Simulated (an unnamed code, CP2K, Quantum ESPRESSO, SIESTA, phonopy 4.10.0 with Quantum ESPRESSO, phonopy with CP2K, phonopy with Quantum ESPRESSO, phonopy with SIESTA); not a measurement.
# SnTe2 (P-6m2): frozen phonons in the unit cell, part 2 of 3

Aim: the zone-centre modes of SnTe2 (P-6m2) from the forces on displaced atoms, in more than one program.

unnamed code; DFT LDA, scalar-relativistic, plane waves, PAW (first level; the others are named where they enter).

So far. Step 5 (Tight relaxation): Little changed from the start: no atom moved by 0.005 Å and no cell edge by 0.1 %.

## Step 6: Reference phonons by linear response

Linear response needs no supercell and no finite shift, so it serves as the reference.

The input, input.yaml:

```yaml
crystal:
  lattice:
    - [3.6863195824, 0.0, 0.0]
    - [-1.8431597912, 3.1924464049, 0.0]
    - [0.0, 0.0, 32.5145895458]
  atoms:
    - { symbol: Sn, position: [0.3333333333, 0.6666666667, 0.3075542438] }
    - { symbol: Te, position: [0.6666666667, 0.3333333333, 0.3725921383] }
    - { symbol: Te, position: [0.6666666667, 0.3333333333, 0.2425163493] }
  periodic: [true, true, false]
kpoints:
  mp_grid: { grid: [15, 15, 1] }
hamiltonian:
  xc: lda
scf:
  occupations: { method: fermi_dirac, width: 0.1 }
output:
  eigenvalues: true
phonons:
  method: dfpt
```

On the command line:

```console
$ dft run input.yaml --threads 2 --pin off --max-ram 5120MiB --backend cpu --events-out ev --progress --plain --runs-dir out
```

Numbers of over 12 decimals in the logs are rounded to 6 here.

Output:

```text
Warning: crystal.symmetry: narrowed to the stabiliser of the run's FFT grids — unitary ops 12 → 6. A phonons.method: dfpt run fills in the rows of the dynamical matrix that it does not solve by its symmetry operations, which is exact only for operations that map its FFT grids onto themselves: filled in by any other, the frequencies could depend on the order in which like atoms are typed, or, by more than the grids' own error, on where the crystal sits among the grids' points. Excluded: 6 operations. The run can therefore solve more perturbations, solve them on more k-points, or both, and cost more. [rest of the remark cut]
[...]
Crystal: 3 atoms, lattice volume = 382.644 Å³
Basis set: ecut = 420 eV, 7489 PW (Γ), exchange–correlation on 50×50×450 points (8 copies of the dense FFT grid, shifted against one another)
Bands: 28, of which v1, the nominal top of the filled ones, is band 23 counted from 1 (22 counted from 0)
Symmetry: 12 space group operations
k-points: 64 of 225 (irreducible under 2 space group operations, time reversal used)
[...]
SCF iter   1: F=—  HF=-19533.478801 eV  |F-HF|=—  |Δ(HF+E_count)|=         —  Δρ=2.97e-3  dr2=1.98e-2  ethr=1.77e-3  ⟨swp⟩=16.1  Hψ=13322  notcnv=0
[...]
SCF iter   9: F=-19533.472512 eV  HF=-19533.472512 eV  |F-HF|=5.20e-10  |Δ(HF+E_count)|=   1.90e-9  Δρ=5.50e-8  dr2=7.28e-12  ethr=1.00e-12  ⟨swp⟩=11.7  Hψ=15083  notcnv=0
SCF 1 converged in 9 iterations: F = -19533.472512 eV  dr2 = 7.28e-12
[...]
DFPT response loops at Γ: preconditioner auto → none (partly filled bands, converged f_vac=0.740); β = 0.50; Broyden in place of MSR1
SCF converged after 9 iterations
Free energy (F): -19533.472512 eV
[...]
Internal energy: -19533.410659 eV  (E = F + TS)
E sigma→0 (E₀):  -19533.441586 eV
Entropy (-TS):   -0.061853 eV (-20.618 meV/atom)
Fermi energy:    -5.077762 eV
[...]
--- Band table (eV; the first three rows and the last of 64) ---
  k-point 0: bands = [... 19 lower, -4.5062, -4.2764, -4.2764, -3.7637, -3.7637, -1.0451 (-1.0453°), -0.6850, -0.6850, ... 1 higher]
  k-point 1: bands = [... 19 lower, -5.1061, -4.4152, -4.2146, -4.0584, -3.8438, -1.0560 (-1.0560°), -0.8876 (-0.8880°), -0.6070, ... 1 higher]
  k-point 2: bands = [... 19 lower, -6.1214, -5.1850, -4.7574, -4.0557, -3.9602, -1.7640, -0.6196 (-0.6200°), -0.4819, ... 1 higher]
  k-point 63: bands = [... 19 lower, -8.7280, -8.0755, -6.7125, -6.2218, -5.2083, -3.1766, -1.3907, -0.9904, ... 1 higher]
  ° read free of the cell's end (the report's vacuum.weakly_bound_levels)
--- Phonons (Γ-DFPT): 6 representative perturbations + reference, on 64 of 225 k-points (Σ response iterations 24) ---
  ASR residual: 4.657e-4 → 0.000e0 eV/Å²; symmetrization residual: 1.032e-4 eV/Å²
  The last average, over the group as it would stand without the narrowing to the FFT grids, took up to 1.048e-5 eV/Å² of the zone centre's force constants
  ASR residual per site (eV/Å²): 3.80e-4 4.66e-4 2.32e-4
  Γ frequencies (cm⁻¹): 0.00 0.00 0.00 61.25 61.25 94.23 94.23 105.97 119.23
  non-analytic LO–TO correction: not included (Born effective charges unavailable; polar crystals: no LO–TO splitting at Γ)
```

Elapsed: 2.8 min, on 2 threads of Intel Xeon 6975P-C (Granite Rapids), shared host; peak memory 2.4 GiB.

Worked out from the results:

| Property | Result |
| --- | --- |
| sum-rule residual before enforcement | 4.66e-4 eV/Å² |
| highest optical zone-centre mode (no LO-TO term) | 119.2 cm⁻¹ |
| lowest optical zone-centre mode | 61.25 cm⁻¹ |

No LO-TO term; unit eigenvectors of the mass-weighted matrix. Modes at Γ, with each element's share of the kinetic energy:

| mode | frequency (cm⁻¹) | Sn % | Te % |
| --- | --- | --- | --- |
| 1 | 0.0 | 32 | 68 |
| 2 | 0.0 | 32 | 68 |
| 3 | 0.0 | 32 | 68 |
| 4 | 61.2 | 0 | 100 |
| 5 | 61.2 | 0 | 100 |
| 6 | 94.2 | 68 | 32 |
| 7 | 94.2 | 68 | 32 |
| 8 | 106.0 | 0 | 100 |
| 9 | 119.2 | 68 | 32 |

Displacements in mode 5 (61.2 cm⁻¹), the largest set to 1:
```
Sn1  0.00  0.00  0.00
Te2 -0.09  1.00  0.00
Te3  0.09 -1.00  0.00
```

Displacements in mode 7 (94.2 cm⁻¹), the largest set to 1:
```
Sn1  0.00  1.00  0.00
Te2  0.00 -0.47  0.00
Te3  0.00 -0.47  0.00
```

The lowest optical mode at Γ lies at 61 cm⁻¹.

## Step 7: Relaxing the cell, Quantum ESPRESSO LDA

A level has its own equilibrium cell, which is sought here; levels that aren't relaxed below take the first one's cell. Plane waves with JTH PAW potentials: the basis doesn't move with the atoms and converges with the cutoff.

This step: DFT LDA, scalar-relativistic, plane waves, JTH PAW pseudopotentials (Quantum ESPRESSO 7.5).

The input, relax.py:

```python
import os
import numpy as np
from ase.io import read, write
from ase.calculators.espresso import Espresso, EspressoProfile
from ase.constraints import FixSymmetry
from ase.optimize import BFGS
from ase.filters import FrechetCellFilter

def calculator(label):
    return Espresso(profile=EspressoProfile(command='mpirun -n 2 pw.x -nk 2', pseudo_dir=os.path.abspath('pseudo')), directory=label,
                    pseudopotentials={'Sn': 'Sn.upf', 'Te': 'Te.upf'}, kpts=(15, 15, 1),
                    input_data=dict(ecutwfc=54.0, ecutrho=270.0, occupations='smearing', smearing='fd', degauss=0.00735, conv_thr=1e-10,
                                    mixing_beta=0.7, electron_maxstep=200, tprnfor=True, tstress=True))

atoms = read('POSCAR')
atoms.set_constraint(FixSymmetry(atoms, symprec=1e-3))
atoms.calc = calculator('relax')
opt = BFGS(FrechetCellFilter(atoms, mask=[1, 1, 0, 0, 0, 1]), trajectory='relax.traj')
if not opt.run(fmax=0.002, steps=80):
    raise RuntimeError('relaxation not converged')
print('cell', atoms.cell.cellpar().round(4), 'volume per atom', round(atoms.get_volume() / len(atoms), 4))
```

The input, POSCAR:

```
Sn Te
 1.0000000000000000
     3.6863195824412083   -0.0000000000000000    0.0000000000000000
    -1.8431597912206041    3.1924464048621308    0.0000000000000000
     0.0000000000000000    0.0000000000000000   32.5145895457999998
 Sn  Te 
   1   2
Direct
  0.3333333333333334  0.6666666666666666  0.3075542438000000
  0.6666666666666667  0.3333333333333333  0.3725921382922253
  0.6666666666666667  0.3333333333333333  0.2425163493077748
```

On the command line:

```console
$ python relax.py
```

Output:

```text
[clock times left out]
Step          Energy          fmax
BFGS:    0   -15426.754955        0.007548
BFGS:    1   -15426.754958        0.006755
BFGS:    2   -15426.754995        0.002109
BFGS:    3   -15426.754990        0.001757
cell [  3.687    3.687   32.5146  90.      90.     120.    ] volume per atom 127.5927
```

Little changed from the start: no atom moved by 0.005 Å and no cell edge by 0.1 %.

Numbers from this step:

```yaml
area_per_atom: 3.924 Å²
```

The cutoff is raised for this step, since the stress converges more slowly than the forces and a low one would shrink the cell.

## Step 8: Forces on displaced atoms, Quantum ESPRESSO LDA (own cell)

At the zone centre all cells move alike, so single atoms of the unit cell are moved, by 0.01 Å along the few directions that symmetry leaves unlike. In this tall cell the chosen directions point almost along c, so the in-plane shifts are only some thousandths of an Å and the in-plane and shear modes carry more noise.

The input, forces.py:

```python
import os
import numpy as np
from ase.io import read, write
from ase.calculators.espresso import Espresso, EspressoProfile
from glob import glob

def calculator(label):
    return Espresso(profile=EspressoProfile(command='mpirun -n 2 pw.x -nk 2', pseudo_dir=os.path.abspath('pseudo')), directory=label,
                    pseudopotentials={'Sn': 'Sn.upf', 'Te': 'Te.upf'}, kpts=(15, 15, 1),
                    input_data=dict(ecutwfc=40.0, ecutrho=200.0, occupations='smearing', smearing='fd', degauss=0.00735, conv_thr=1e-10,
                                    mixing_beta=0.7, electron_maxstep=200, tprnfor=True, tstress=False))

forces = []
for name in sorted(glob('POSCAR-*')):
    atoms = read(name, format='vasp')
    atoms.calc = calculator(name.replace('POSCAR', 'disp'))
    forces.append(atoms.get_forces())
    print(name, 'energy', round(atoms.get_potential_energy(), 6), 'eV  largest force', round(float(abs(forces[-1]).max()), 5), 'eV/A', flush=True)
np.save('forces.npy', np.array(forces))
```

The input, POSCAR:

```
Sn Te
 1.0000000000000000
     3.6869650272139283    0.0000000000000000    0.0000000000000000
    -1.8434825136069641    3.1930053764320458    0.0000000000000000
     0.0000000000000000    0.0000000000000000   32.5145894999999996
 Sn  Te 
   1   2
Direct
  0.3333333333333333  0.6666666666666666  0.3075542000000000
  0.6666666666666666  0.3333333333333333  0.3726203500000000
  0.6666666666666666  0.3333333333333333  0.2424880500000000
```

The input, displace.py:

```python
import phonopy
from phonopy.interface.calculator import read_crystal_structure, write_supercells_with_displacements

cell, info = read_crystal_structure('POSCAR', interface_mode='vasp')
ph = phonopy.Phonopy(cell, supercell_matrix=[1, 1, 1], primitive_matrix='P')
ph.generate_displacements(distance=0.01)
write_supercells_with_displacements('vasp', ph.supercell, ph.supercells_with_displacements)
ph.save('phonopy_disp.yaml')
print(len(ph.supercells_with_displacements), 'displaced supercells of', len(ph.supercell), 'atoms')
```

On the command line:

```console
$ python displace.py
$ python forces.py
```

Output:

```text
POSCAR-001 energy -15426.736719 eV  largest force 0.04155 eV/A
POSCAR-002 energy -15426.736753 eV  largest force 0.03517 eV/A
POSCAR-003 energy -15426.736738 eV  largest force 0.03757 eV/A
```

The largest force components lie between 0.035 and 0.042 eV/Å. The forces are taken at 40 Ry, well under the cutoff of the relaxation, so they carry a larger basis error.

## Step 9: From forces to phonons, Quantum ESPRESSO LDA (own cell)

Forces over shifts give the constants, symmetry fills in the rest, and the drift of the forces is removed so that the acoustic modes vanish at Γ.

The input, phonons.py:

```python
import numpy as np
import phonopy

ph = phonopy.load('phonopy_disp.yaml', produce_fc=False, is_nac=False)
f = np.load('forces.npy')
ph.forces = f - f.mean(axis=1, keepdims=True)
ph.produce_force_constants()
ph.symmetrize_force_constants()
ph.run_qpoints([[0, 0, 0]])
print('THz', np.round(ph.qpoints.frequencies[0], 3))
ph.set_irreps([0, 0, 0], degeneracy_tolerance=0.05)
ph.show_irreps()
```

On the command line:

```console
$ python phonons.py
```

Output:

```text
THz [-0.     0.     0.     1.835  1.835  2.835  2.835  3.165  3.551]

-------------------------------
  Irreducible representations
-------------------------------
q-point: [0. 0. 0.]
Point group: -6m2
Point group at q-point: -6m2

Original rotation matrices:

     1         2         3         4         5         6
 --------  --------  --------  --------  --------  --------
  1  0  0  -1  1  0   0 -1  0   1  0  0  -1  1  0   0 -1  0
  0  1  0  -1  0  0   1 -1  0   0  1  0  -1  0  0   1 -1  0
  0  0  1   0  0 -1   0  0  1   0  0 -1   0  0  1   0  0 -1

     7         8         9        10        11        12
 --------  --------  --------  --------  --------  --------
  0 -1  0   1  0  0  -1  1  0   0 -1  0   1  0  0  -1  1  0
 -1  0  0   1 -1  0   0  1  0  -1  0  0   1 -1  0   0  1  0
  0  0 -1   0  0  1   0  0 -1   0  0  1   0  0 -1   0  0  1

Transformation matrix:

 1.000  0.000  0.000
 0.000  1.000  0.000
 0.000  0.000  1.000

Rotation matrices after transformation matrix:

     E        S3        C3        sgh       C3        S3
 --------  --------  --------  --------  --------  --------
  1  0  0  -1  1  0   0 -1  0   1  0  0  -1  1  0   0 -1  0
  0  1  0  -1  0  0   1 -1  0   0  1  0  -1  0  0   1 -1  0
  0  0  1   0  0 -1   0  0  1   0  0 -1   0  0  1   0  0 -1

    C'2       sgv       C'2       sgv       C'2       sgv
 --------  --------  --------  --------  --------  --------
  0 -1  0   1  0  0  -1  1  0   0 -1  0   1  0  0  -1  1  0
 -1  0  0   1 -1  0   0  1  0  -1  0  0   1 -1  0   0  1  0
  0  0 -1   0  0  1   0  0 -1   0  0  1   0  0 -1   0  0  1

Character table:

  1 (  -0.000): Not found. Try adjusting tolerance value in IRREPS.
    ( 3,   0.0) ( 2, 180.0) ( 0,   0.0) ( 1,   0.0) ( 0,   0.0) ( 2, 180.0)
    ( 1, 180.0) ( 1,   0.0) ( 1, 180.0) ( 1,   0.0) ( 1, 180.0) ( 1,   0.0)

  4 (   1.835): E''
    ( 2,   0.0) ( 1,   0.0) ( 1, 180.0) ( 2, 180.0) ( 1, 180.0) ( 1,   0.0)
    ( 0,   0.0) ( 0,   0.0) ( 0,   0.0) ( 0,   0.0) ( 0,   0.0) ( 0,   0.0)

  6 (   2.835): E'
    ( 2,   0.0) ( 1, 180.0) ( 1, 180.0) ( 2,   0.0) ( 1, 180.0) ( 1, 180.0)
    ( 0,   0.0) ( 0,   0.0) ( 0,   0.0) ( 0,   0.0) ( 0,   0.0) ( 0,   0.0)

  8 (   3.165): A1'
    ( 1,   0.0) ( 1,   0.0) ( 1,   0.0) ( 1,   0.0) ( 1,   0.0) ( 1,   0.0)
    ( 1,   0.0) ( 1,   0.0) ( 1,   0.0) ( 1,   0.0) ( 1,   0.0) ( 1,   0.0)

  9 (   3.551): A2''
    ( 1,   0.0) ( 1, 180.0) ( 1,   0.0) ( 1, 180.0) ( 1,   0.0) ( 1, 180.0)
    ( 1, 180.0) ( 1,   0.0) ( 1, 180.0) ( 1,   0.0) ( 1, 180.0) ( 1,   0.0)
```

Worked out from the results:

```
highest optical zone-centre mode (no LO-TO term) : 118.5 cm⁻¹
lowest optical zone-centre mode                  : 61.21 cm⁻¹
```

No LO-TO term; unit eigenvectors of the mass-weighted matrix. Modes at Γ, with each element's share of the kinetic energy:

| mode | frequency (cm⁻¹) | Sn % | Te % |
| --- | --- | --- | --- |
| 1 | 0.0 | 32 | 68 |
| 2 | 0.0 | 32 | 68 |
| 3 | 0.0 | 32 | 68 |
| 4 | 61.2 | 0 | 100 |
| 5 | 61.2 | 0 | 100 |
| 6 | 94.6 | 68 | 32 |
| 7 | 94.6 | 68 | 32 |
| 8 | 105.6 | 0 | 100 |
| 9 | 118.5 | 68 | 32 |

The highest optical mode goes from 119.2 cm⁻¹ in the first level to 118.5 cm⁻¹ in its own cell, of the same volume.

## Step 10: The two compared: unnamed-code LDA and Quantum ESPRESSO LDA JTH PAW 40 (own cell)

Modes are matched by rank at each shared wavevector, so modes of unlike symmetry can be paired where their order differs.

Worked out from the results:

* root-mean-square difference: 0.4 cm⁻¹
* largest difference: 0.77 cm⁻¹

Mode numbers are those of the first run; the acoustic modes at Γ are left out. Frequencies side by side, by row:

| q (reciprocal lattice) | mode | unnamed-code LDA (cm⁻¹) | Quantum ESPRESSO LDA JTH PAW 40 (own cell) (cm⁻¹) |
| --- | --- | --- | --- |
| 0 0 0 | 4 | 61.25 | 61.21 |
| 0 0 0 | 5 | 61.25 | 61.21 |
| 0 0 0 | 6 | 94.23 | 94.57 |
| 0 0 0 | 7 | 94.23 | 94.57 |
| 0 0 0 | 8 | 106 | 105.6 |
| 0 0 0 | 9 | 119.2 | 118.5 |

The largest difference on the solved modes is 0.77 cm⁻¹, 0.65 % of the first level's highest frequency.

## Step 11: Relaxing the atoms, SIESTA LDA DZP

The cell is kept, and the atoms are brought to rest at this level, so that the force constants belong to its own geometry. Strictly confined atomic orbitals (DZP) keep the basis small; forces then carry an error of the basis and a ripple from the real-space grid.

This step: DFT LDA, numerical atomic orbitals (DZP), PseudoDojo norm-conserving pseudopotentials converted to PSML (SIESTA 5.4.2).

The input, relax.py:

```python
import os
import numpy as np
from ase.io import read, write
from ase.units import Rydberg
from ase.calculators.siesta import Siesta
from ase.calculators.siesta.parameters import Species
from ase.constraints import FixSymmetry
from ase.optimize import BFGS

def calculator(label):
    return Siesta(label='siesta', directory=label, command='mpirun -n 2 siesta < PREFIX.fdf > PREFIX.out', xc='PW92', basis_set='DZP',
                  energy_shift=0.005 * Rydberg, mesh_cutoff=800 * Rydberg, spin='non-polarized', pseudo_path=os.path.abspath('pseudo'), symlink_pseudos=True,
                  species=[Species(symbol=e, basis_set='DZP', pseudopotential=e + '.psml') for e in ['Sn', 'Te']],
                  fdf_arguments={'kgrid.MonkhorstPack': ['15 0 0 0.0', '0 15 0 0.0', '0 0 1 0.0'], 'SCF.DM.Tolerance': 1e-6, 'MaxSCFIterations': 200, 'SCF.MustConverge': True,
                                 'ElectronicTemperature': '0.1 eV', 'SCF.Mixer.Weight': 0.2, 'SCF.Mixer.History': 8, 'Diag.ParallelOverK': True,
                                 'Grid.CellSampling': ['0.5 0.5 0.0', '0.5 0.0 0.5', '0.0 0.5 0.5']})

atoms = read('POSCAR')
atoms.set_constraint(FixSymmetry(atoms, symprec=1e-3))
atoms.calc = calculator('relax')
opt = BFGS(atoms, trajectory='relax.traj')
if not opt.run(fmax=0.002, steps=80):
    raise RuntimeError('relaxation not converged')
print('cell', atoms.cell.cellpar().round(4), 'volume per atom', round(atoms.get_volume() / len(atoms), 4))
```

The input, POSCAR:

```
Sn Te
 1.0000000000000000
     3.6863195824412083   -0.0000000000000000    0.0000000000000000
    -1.8431597912206041    3.1924464048621308    0.0000000000000000
     0.0000000000000000    0.0000000000000000   32.5145895457999998
 Sn  Te 
   1   2
Direct
  0.3333333333333334  0.6666666666666666  0.3075542438000000
  0.6666666666666667  0.3333333333333333  0.3725921382922253
  0.6666666666666667  0.3333333333333333  0.2425163493077748
```

On the command line:

```console
$ python relax.py
```

Output:

```text
[clock times left out]
Step          Energy          fmax
BFGS:    0    -7830.155655        0.417955
BFGS:    1    -7830.160433        0.382670
BFGS:    2    -7830.187410        0.051376
BFGS:    3    -7830.188016        0.009388
BFGS:    4    -7830.188036        0.000230
cell [  3.6863   3.6863  32.5146  90.      90.     120.    ] volume per atom 127.548
```

Step by step:

| step | energy less that of the first step (eV) | largest force (eV/Å) |
| --- | --- | --- |
| 1 | 0.0000 | 0.4180 |
| 2 | -0.0048 | 0.3827 |
| 3 | -0.0318 | 0.0514 |
| 4 | -0.0324 | 0.0094 |
| 5 | -0.0324 | 0.0002 |

The atoms that moved most (Å):

| atom | dx | dy | dz | length |
| --- | --- | --- | --- | --- |
| Te2 | 0.000 | 0.000 | 0.083 | 0.083 |
| Te3 | 0.000 | 0.000 | -0.083 | 0.083 |

Final coordinates:

```xyz
3
Lattice="3.6863 0.0000 0.0000 -1.8432 3.1924 0.0000 0.0000 0.0000 32.5146" Properties=species:S:1:pos:R:3
Sn    0.0000    2.1283   10.0000
Te    1.8432    1.0641   12.1977
Te    1.8432    1.0641    7.8023
```

Numbers from this step:

```
area per atom : 3.923 Å²
```

The free energy falls by 10.8 meV an atom, and the optimiser's largest gradient ends at 2.3e-4 eV/Å.

## Step 12: Forces on displaced atoms, SIESTA LDA DZP

In this tall cell the chosen directions point almost along c, so the in-plane shifts are only some thousandths of an Å and the in-plane and shear modes carry more noise.

The input, forces.py:

```python
import os
import numpy as np
from ase.io import read, write
from ase.units import Rydberg
from ase.calculators.siesta import Siesta
from ase.calculators.siesta.parameters import Species
from glob import glob

def calculator(label):
    return Siesta(label='siesta', directory=label, command='mpirun -n 2 siesta < PREFIX.fdf > PREFIX.out', xc='PW92', basis_set='DZP',
                  energy_shift=0.005 * Rydberg, mesh_cutoff=800 * Rydberg, spin='non-polarized', pseudo_path=os.path.abspath('pseudo'), symlink_pseudos=True,
                  species=[Species(symbol=e, basis_set='DZP', pseudopotential=e + '.psml') for e in ['Sn', 'Te']],
                  fdf_arguments={'kgrid.MonkhorstPack': ['15 0 0 0.0', '0 15 0 0.0', '0 0 1 0.0'], 'SCF.DM.Tolerance': 1e-6, 'MaxSCFIterations': 200, 'SCF.MustConverge': True,
                                 'ElectronicTemperature': '0.1 eV', 'SCF.Mixer.Weight': 0.2, 'SCF.Mixer.History': 8, 'Diag.ParallelOverK': True,
                                 'Grid.CellSampling': ['0.5 0.5 0.0', '0.5 0.0 0.5', '0.0 0.5 0.5']})

forces = []
for name in sorted(glob('POSCAR-*')):
    atoms = read(name, format='vasp')
    atoms.calc = calculator(name.replace('POSCAR', 'disp'))
    forces.append(atoms.get_forces())
    print(name, 'energy', round(atoms.get_potential_energy(), 6), 'eV  largest force', round(float(abs(forces[-1]).max()), 5), 'eV/A', flush=True)
np.save('forces.npy', np.array(forces))
```

The input, POSCAR:

```
Sn Te
 1.0000000000000000
     3.6863195884134523    0.0000000000000000    0.0000000000000000
    -1.8431597942067259    3.1924464100342460    0.0000000000000000
     0.0000000000000000    0.0000000000000000   32.5145894999999996
 Sn  Te 
   1   2
Direct
  0.3333333333333333  0.6666666666666666  0.3075542000000000
  0.6666666666666667  0.3333333333333333  0.3751451500000000
  0.6666666666666667  0.3333333333333333  0.2399632500000000
```

displace.py is that of step 8.

On the command line:

```console
$ python displace.py
$ python forces.py
```

Output:

```text
POSCAR-001 energy -7830.121488 eV  largest force 0.04552 eV/A
POSCAR-002 energy -7830.121288 eV  largest force 0.03063 eV/A
POSCAR-003 energy -7830.121855 eV  largest force 0.03225 eV/A
```

Worked out from the results:

| Quantity | Value |
| --- | --- |
| net force left over, by displaced cell | 3.90e-4, 3.00e-4, 3.20e-4 eV/Å |

The largest force components lie between 0.031 and 0.046 eV/Å.

[end of part 2 of 3]

[Host names and launcher messages were left out of these logs when they were recorded.]

[Logs are printed without paths, hosts, clocks, repeated set-up lines and the standing remarks that a program may print on its own settings, such as how far it seeks lower states.]

[Hosts, paths, dates, database ids (printed as entryN), source tags and the programs' standing remarks are cut or masked in the printed files.]
